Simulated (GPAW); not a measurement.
Records of electronic-structure calculations. Some values are withheld and marked by numbers in brackets.

```
! title: Screening of a field by Cr2C(OH)2 MXene monolayer
! method: GPAW, PAW setups; slab in vacuum (and 2 further levels or steps)
! program: GPAW 26.7.0
! settings of one run: mode pw, cutoff 500 eV, PBE, k mesh (12, 12), fermi-dirac smearing, smearing width 0.05 eV, nbands 160, dipole on, probe 4.8 Å, vac 7 Å, collinear spin, starting moments 0 0 2 0 2 0 0 μB
! cost: 10 runs, 2.4 h in all on 1 thread of Arm Neoverse V1, shared host (the runs of this entry)
! notes: One magnetic start was tried; another order may lie lower. The layer’s cell and atoms come from the relaxation; spin-orbit coupling and temperature are left out.
! work function, both faces: 1.70 eV
! dipole along the normal: 2.3e-4 e Å, near the numerical noise
! induced dipole per field: [1]
! out-of-plane polarisability per area, α/(ε0 A): 11.1 Å
CELL_PARAMETERS angstrom
3.00756 0.00000 0.00000
-1.50378 2.60463 0.00000
0.00000 0.00000 20.53140
ATOMIC_POSITIONS crystal
H 0.33333 0.66667 0.34094
O 0.33333 0.66667 0.38837
Cr 0.66667 0.33333 0.44784
C 0.00000 0.00000 0.50000
Cr 0.33333 0.66667 0.55216
O 0.66667 0.33333 0.61163
H 0.66667 0.33333 0.65906
```

**Question.** What are the withheld values?

[1] induced dipole per field (Cr2C(OH)2 MXene monolayer): 0.480 e Å per V/Å. The field induces 0.480 e Å per V/Å, a polarisable thickness α/(ε0 A) of 11.1 Å beside 6.53 Å between the outermost nuclei. A perfect conductor would give the distance between its two image planes; a dielectric of thickness t gives t(1 - 1/ε).

[Logs are printed without paths, hosts, clocks, repeated set-up lines and the standing remarks that a program may print on its own settings, such as how far it seeks lower states.]

[Hosts, paths, dates, database ids (printed as entryN), source tags and the programs' standing remarks are cut or masked in the printed files.]
